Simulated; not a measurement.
# Simulated STM of Pb(533), part 3 of 4

Wanted: filled- and empty-state images of Pb(533).

Plane-wave DFT, PBE-D3(BJ), built-in PAW (the session's first sound run).

So far, work function, upper face (eV): step 2 (relaxation) 3.76; step 3 (band densities for the images) 3.80.

**4. Another functional: hamiltonian.xc = "lda"**

This step: plane-wave DFT, LDA, built-in PAW; Tersoff-Hamann images, but for the change named below.

The geometry is kept and the functional is LDA; other changes against the main runs: but for the change named below files and no dispersion term, which doesn't act on the electrons.

The input, input.yaml:

```yaml
crystal:
  lattice:
    - [3.50017857, -8.0e-10, 0.0]
    - [-1.7500892825, 11.4761028904, 0.0]
    - [0.0, 0.0, 24.5486792315]
  atoms:
    - { symbol: Pb, position: [0.11627907, 0.23255814, 0.3462508072] }
    - { symbol: Pb, position: [0.488372095, 0.97674419, 0.3770006458] }
    - { symbol: Pb, position: [0.860465115, 0.72093023, 0.4077504843] }
    - { symbol: Pb, position: [0.2290404239, 0.4624856642, 0.4357074085] }
    - { symbol: Pb, position: [0.6006035298, 0.2075880147, 0.4676810076] }
    - { symbol: Pb, position: [0.9737013555, 0.9492921193, 0.4984808469] }
    - { symbol: Pb, position: [0.3463680033, 0.6898023695, 0.5276049409] }
    - { symbol: Pb, position: [0.7221491795, 0.4344628304, 0.5599723329] }
    - { symbol: Pb, position: [0.0882822543, 0.1736135143, 0.5885388251] }
    - { symbol: Pb, position: [0.4581787741, 0.9193743519, 0.6212636525] }
    - { symbol: Pb, position: [0.8343985046, 0.6736252219, 0.6445537337] }
kpoints:
  mp_grid: { grid: [18, 6, 1] }
hamiltonian:
  xc: lda
scf:
  occupations: { method: fermi_dirac, width: 0.05 }
  convergence: { dr2_threshold: 1.0e-09 }
  n_extra_bands: 23
efield:
  axis: 3
  dipole_correction: true
  ramp_position: 0.97
  ramp_width: 0.06
output:
  band_densities: [{ e_range: [-0.7, 0] }, { e_range: [0, 0.7] }]
  write_potential: true
  write_density: true
  volumetric_format: npy
```

The run is started by

```sh
$ dft run input.yaml --threads 4 --pin off --max-ram 6144MiB --backend cpu --events-out ev --progress --plain --runs-dir out
```

Numbers of over 12 decimals in the logs are rounded to 6 here.

The program printed:

```text
[...]
Crystal: 11 atoms, lattice volume = 986.081 Å³
Basis set: ecut = 420 eV, 19229 PW (Γ)
Bands: 100, of which v1, the nominal top of the filled ones, is band 77 counted from 1 (76 counted from 0)
Symmetry: 1 space group operations
[...]
k-points: 56 of 108 (time reversal used)
[...]
SCF iter   1: F=—  HF=-127623.221244 eV  |F-HF|=—  |Δ(HF+E_count)|=         —  Δρ=3.08e-3  dr2=1.29e-1  ethr=1.77e-3  p=-0.004 e·Å  D=-7.12e-4 V/Å  ΔV_dip=0.02 eV  dr2_dipole=7.29e-5  V_vac-E_F(+/−)=4.06/4.04 eV  ⟨swp⟩=6.6  Hψ=22599  notcnv=0  defer=371
[...]
SCF iter   9: F=-127623.199983 eV  HF=-127623.199983 eV  |F-HF|=1.46e-11  |Δ(HF+E_count)|=   1.05e-9  Δρ=1.25e-7  dr2=2.55e-10  ethr=1.00e-12  p=-0.006 e·Å  D=-1.13e-3 V/Å  ΔV_dip=0.03 eV  dr2_dipole=2.88e-13  V_vac-E_F(+/−)=4.11/4.08 eV  ⟨swp⟩=16.0  Hψ=29166  notcnv=0
SCF 1 converged in 9 iterations: F = -127623.199983 eV  dr2 = 2.55e-10
[...]
SCF converged after 9 iterations
Free energy (F): -127623.199983 eV
[...]
Internal energy: -127623.147598 eV  (E = F + TS)
E sigma→0 (E₀):  -127623.173791 eV
Entropy (-TS):   -0.052385 eV (-4.762 meV/atom)
Fermi energy:    0.876939 eV
Dipole field:    D = -0.001130 V/Å  (p = -0.006160 e·Å, saw-weighted, corrected)
Work function:   Φ+ = 4.1082 eV   Φ− = 4.0805 eV
[...]
--- Band table (eV; the first three rows and the last of 56) ---
  k-point 0: bands = [... 73 lower, 0.6371, 1.3223, 1.3597, 1.5962, 1.8218, 2.2898, 2.6400, 3.4140, ... 19 higher]
  k-point 1: bands = [... 73 lower, 0.5501, 0.8142, 1.3224, 1.5626, 1.8171, 2.6660, 2.7982, 3.2395, ... 19 higher]
  k-point 2: bands = [... 73 lower, 0.1616, 0.5965, 1.2054, 1.5616, 2.0580, 2.3993, 3.0449, 3.4054, ... 19 higher]
  k-point 55: bands = [... 73 lower, -1.0996, -1.0127, -0.9436, -0.4823, 0.6320, 0.9312, 1.5241, 1.5913, ... 19 higher]
--- Band densities, each state counted as filled ---
  window                                       electrons  max residual (eV)  cut levels
  e_range: [-0.7, 0]                            4.907407             4.7e-6           0
  e_range: [0, 0.7]                             4.740741             9.7e-5           0
```

Wall time 91 s (4 threads of Intel Xeon 6975P-C (Granite Rapids), shared host); peak memory 4.5 GiB.

This step gave:

```
energy at zero smearing        : -127623.1738 eV
work function, upper face      : 4.108 eV
work function, lower face      : 4.080 eV
dipole along the normal        : -0.006160 e·Å
decay constant at -0.7 V       : 1.106 Å⁻¹
decay constant at +0.7 V       : 1.032 Å⁻¹
step between the vacuum levels : 0.02775 eV
```

Tip height over the top atom over a1 and a2. Constant current at the density 6.624e-05 e/Å^3, sample bias -0.7 V.

Values in Å, 12 rows by 16 columns, each cell a mean:
```
3.59 3.59 3.60 3.60 3.61 3.61 3.61 3.61 3.61 3.61 3.61 3.60 3.60 3.60 3.59 3.59
3.77 3.77 3.77 3.77 3.76 3.76 3.76 3.76 3.76 3.77 3.77 3.77 3.77 3.77 3.77 3.77
3.89 3.89 3.88 3.87 3.87 3.86 3.86 3.86 3.87 3.87 3.88 3.89 3.89 3.90 3.90 3.90
3.89 3.88 3.87 3.86 3.85 3.85 3.85 3.85 3.86 3.87 3.89 3.90 3.90 3.91 3.91 3.90
3.68 3.66 3.65 3.63 3.62 3.62 3.63 3.64 3.66 3.67 3.69 3.70 3.70 3.70 3.70 3.69
3.20 3.18 3.17 3.15 3.15 3.15 3.16 3.18 3.20 3.22 3.24 3.25 3.25 3.25 3.24 3.22
2.56 2.55 2.53 2.53 2.52 2.53 2.55 2.56 2.58 2.60 2.61 2.61 2.61 2.61 2.60 2.58
2.33 2.33 2.33 2.33 2.33 2.33 2.33 2.33 2.34 2.34 2.34 2.34 2.34 2.34 2.34 2.34
2.61 2.61 2.61 2.61 2.61 2.61 2.60 2.59 2.59 2.59 2.58 2.59 2.59 2.59 2.60 2.60
2.91 2.91 2.91 2.91 2.91 2.90 2.90 2.90 2.89 2.89 2.89 2.89 2.89 2.90 2.90 2.91
3.17 3.17 3.17 3.17 3.17 3.17 3.17 3.18 3.18 3.18 3.18 3.17 3.17 3.17 3.17 3.17
3.40 3.41 3.41 3.41 3.42 3.42 3.43 3.43 3.43 3.43 3.43 3.42 3.42 3.41 3.41 3.40
```
Columns: a1 from 0 to 0.958; rows upwards: a2 from 0 to 0.975.

Tip height over the top atom over a1 and a2. Constant current at the density 8.856e-05 e/Å^3, sample bias +0.7 V.

Ten even steps from '_' (2.40 Å) to '@' (4.06 Å):
```
================================================
================================================
++++++++++++++++++++++++++++++++++++++++++++++++
++++++++++++++++++++++++++++++++++++++++++++++++
************************************************
################################################
%%%%%%%%%%%%%%%%%%%%%%%%%%%%%%%%%%%%%%%%%%%%%%%%
@@@@@@@@@@@@@@@@@@@@@@@@@@@@@@@@@@@@@@@@@@@@@@@@
@@@@@@@@@@@@@@@@@@@@@@@@@@@@@@@@@@@@@@@@@@@@@@@@
@@@@@@@@@@@@@@@@@@@@@@@@@@@@@@@@@@@@@@@@@@@@@@@@
@@@@@@@@@@@@@@@@@@@@@@@@@@@@@@@@@@@@@@@@@@@@@@@@
@@@@@@@@%%%%%%%%%%%%%%@@@@@@@@@@@@@@@@@@@@@@@@@@
%%%%%%%%%%%%%%%%%%%%%%%%%%%%%%%%%%%%%%%%%%%%%%%%
****************************##################**
++++++++++++++++++++++++++++++++++++++++++++++++
------------------------------------------------
................................................
________________________________________________
________________________________________________
________________________________________________
________________________________________________
..................________________________......
................................................
................................................
::::::::::::::::::::::::::::::::::::::::::::::::
::::::::::--------------------------------::::::
--------------------==========------------------
```
Columns: a1 from 0 to 0.958; rows upwards: a2 from 0 to 0.975.

The work function comes to 4.11 eV, +0.31 eV from the first level.

**5. Another functional: hamiltonian.xc = "r2scan"**

This step: plane-wave DFT, r2SCAN, built-in PAW; Tersoff-Hamann images, but for the change named below.

The geometry is kept and the functional is r2SCAN; other changes against the main runs: but for the change named below files, cutoff 420 → 500 and no dispersion term, which doesn't act on the electrons.

input.yaml: that of step 4 with these lines changed.

```diff
@@ -20,3 +20,3 @@
 hamiltonian:
-  xc: lda
+  xc: r2scan
 scf:
```

The program printed:

```text
[...]
Crystal: 11 atoms, lattice volume = 986.081 Å³
Basis set: ecut = 500 eV, 25083 PW (Γ), exchange–correlation on 108×360×720 points (64 copies of the dense FFT grid, shifted against one another)
Bands: 100, of which v1, the nominal top of the filled ones, is band 77 counted from 1 (76 counted from 0)
Symmetry: 1 space group operations
[...]
k-points: 56 of 108 (time reversal used)
[...]
SCF iter   1: F=—  HF=-131127.568968 eV  |F-HF|=—  |Δ(HF+E_count)|=         —  Δρ=4.08e-3  dr2=1.70e-1  dr2_τ=1.05e-2  ethr=1.77e-3  p=-0.004 e·Å  D=-7.12e-4 V/Å  ΔV_dip=0.02 eV  dr2_dipole=8.09e-5  V_vac-E_F(+/−)=3.78/3.76 eV  ⟨swp⟩=6.6  Hψ=22700  notcnv=0  defer=387
[...]
SCF iter  11: F=-131127.568877 eV  HF=-131127.568877 eV  |F-HF|=8.73e-11  |Δ(HF+E_count)|=  4.37e-10  Δρ=5.23e-8  dr2=4.33e-11  dr2_τ=2.25e-12  ethr=1.00e-12  p=-0.007 e·Å  D=-1.26e-3 V/Å  ΔV_dip=0.03 eV  dr2_dipole=8.66e-13  V_vac-E_F(+/−)=3.85/3.82 eV  ⟨swp⟩=3.4  Hψ=14211  notcnv=0
SCF 1 converged in 11 iterations: F = -131127.568877 eV  dr2 = 4.33e-11
[...]
SCF converged after 11 iterations
an eigenvalue changed by more than its tolerance at an iteration that met the thresholds in force, so the SCF went on 1 time: the last check found none over its tolerance
Free energy (F): -131127.568877 eV
[...]
Internal energy: -131127.518343 eV  (E = F + TS)
E sigma→0 (E₀):  -131127.543610 eV
Entropy (-TS):   -0.050534 eV (-4.594 meV/atom)
Fermi energy:    1.149039 eV
Dipole field:    D = -0.001263 V/Å  (p = -0.006884 e·Å, saw-weighted, corrected)
Work function:   Φ+ = 3.8512 eV   Φ− = 3.8202 eV
[...]
--- Band table (eV; the first three rows and the last of 56) ---
  k-point 0: bands = [... 73 lower, 0.9276, 1.6079, 1.6803, 1.9629, 2.1970, 2.6587, 3.0690, 3.8076, ... 19 higher]
  k-point 1: bands = [... 73 lower, 0.8362, 1.1165, 1.6376, 1.9043, 2.1431, 3.0602, 3.2154, 3.6689, ... 19 higher]
  k-point 2: bands = [... 73 lower, 0.4003, 0.8834, 1.5339, 1.8827, 2.3870, 2.7541, 3.4780, 3.7944, ... 19 higher]
  k-point 55: bands = [... 73 lower, -0.9327, -0.8521, -0.7667, -0.2537, 0.8315, 1.1702, 1.7952, 1.8559, ... 19 higher]
--- Band densities, each state counted as filled ---
  window                                       electrons  max residual (eV)  cut levels
  e_range: [-0.7, 0]                            4.648148             1.3e-6           0
  e_range: [0, 0.7]                             4.203704             3.5e-4           0
```

The job ended after 3.6 min (4 threads; peak memory 5.1 GiB; 14 min of CPU time).

This step gave:

- energy at zero smearing: -131127.5436 eV
- work function, upper face: 3.851 eV
- work function, lower face: 3.820 eV
- dipole along the normal: -0.006884 e·Å
- decay constant at -0.7 V: 1.090 Å⁻¹
- decay constant at +0.7 V: 1.026 Å⁻¹
- step between the vacuum levels: 0.03101 eV

Tip height over the top atom over a1 and a2. Constant current at the density 6.195e-05 e/Å^3, sample bias -0.7 V.

Ten even steps from '_' (2.33 Å) to '@' (3.92 Å), each cell a mean:
```
############%%%%%%%%%%%%%%%%%%%%%%%%%%%%%%############
%%%%%%%%%%%%%%%%%%%%%%%%%%%%%%%%%%%%%%%%%%%%%%%%%%%%%%
@@@@@@@@@@@@@@@@@@@@@@@@@@@@@@@@@@@@@@@@@@@@@@@@@@@@@@
@@@@@@@@@@@@@@@@@@@@@@@@@@@@@@@@@@@@@@@@@@@@@@@@@@@@@@
@@@@@@@@@@@@@@@@@@@@@@@@@@@@@@@@@@@@@@@@@@@@@@@@@@@@@@
@@@@@@@@@@@@@@@@@@@@@@@@@@@@@@@@@@@@@@@@@@@@@@@@@@@@@@
@@@@@@@@@@@@@@@@@@@@@@@@@@@@@@@@@@@@@@@@@@@@@@@@@@@@@@
@@@@@@%%%%%%%%%%%%%%%%%%%%%%%%@@@@@@@@@@@@@@@@@@@@@@@@
%%##############################%%%%%%%%%%%%%%%%%%%%%%
******************************************************
======================================================
............................::::::::::::::::::::::::..
______________________________________________________
______________________________________________________
______________________________________________________
......................................................
::----------::::::::::::::::::::::::::::::::::::::::::
==============----------------------------------------
======================================================
++++++++++++++++++++++++++++++++++++++++++++++++++++++
******************************************************
######################################################
```
Columns: a1 from 0 to 0.963; rows upwards: a2 from 0 to 0.967.

Tip height over the top atom over a1 and a2. Constant current at the density 6.703e-05 e/Å^3, sample bias +0.7 V.

Ten even steps from '_' (2.52 Å) to '@' (4.02 Å), each cell a mean:
```
======================================================
++++++++++++++++++++++++++++++++++++++++++++++++++++++
******************************************************
######################################################
%%%%%%%%%%%%%%%%%%%%%%%%%%%%%%%%%%%%%%%%%%%%%%%%%%%%%%
@@@@@@@@@@@@@@@@@@@@@@@@@@@@@@@@@@@@@@@@@@@@@@@@@@@@@@
@@@@@@@@@@@@@@@@@@@@@@@@@@@@@@@@@@@@@@@@@@@@@@@@@@@@@@
@@@@@@@@@@@@@@@@@@@@@@@@@@@@@@@@@@@@@@@@@@@@@@@@@@@@@@
@@@@@@@@@@@@@@@@@@@@@@@@@@@@@@@@@@@@@@@@@@@@@@@@@@@@@@
%%%%%%%%%%%%%%%%%%%%%%%%%%%%%%%%%%%%%%%%%%%%%%%%%%%%%%
##########**********##################################
==============================++++++++++++++++++++====
::::::::::::::::::::::::::::::::::::::::::::::::::::::
______________________________________________________
______________________________________________________
______________________________________________________
______________________________________________________
......................______________________..........
......................................................
......................................................
::::::::::::::::::::::::::::::::::::::::::::::::::::::
------------------------------------------------------
```
Columns: a1 from 0 to 0.963; rows upwards: a2 from 0 to 0.967.

The work function comes to 3.85 eV, +0.05 eV from the first level.

(Continued in part 4 of 4.)

[Logs are printed without paths, hosts, clocks, repeated set-up lines and the standing remarks that a program may print on its own settings, such as how far it seeks lower states.]

[Hosts, paths, dates, database ids (printed as entryN), source tags and the programs' standing remarks are cut or masked in the printed files.]
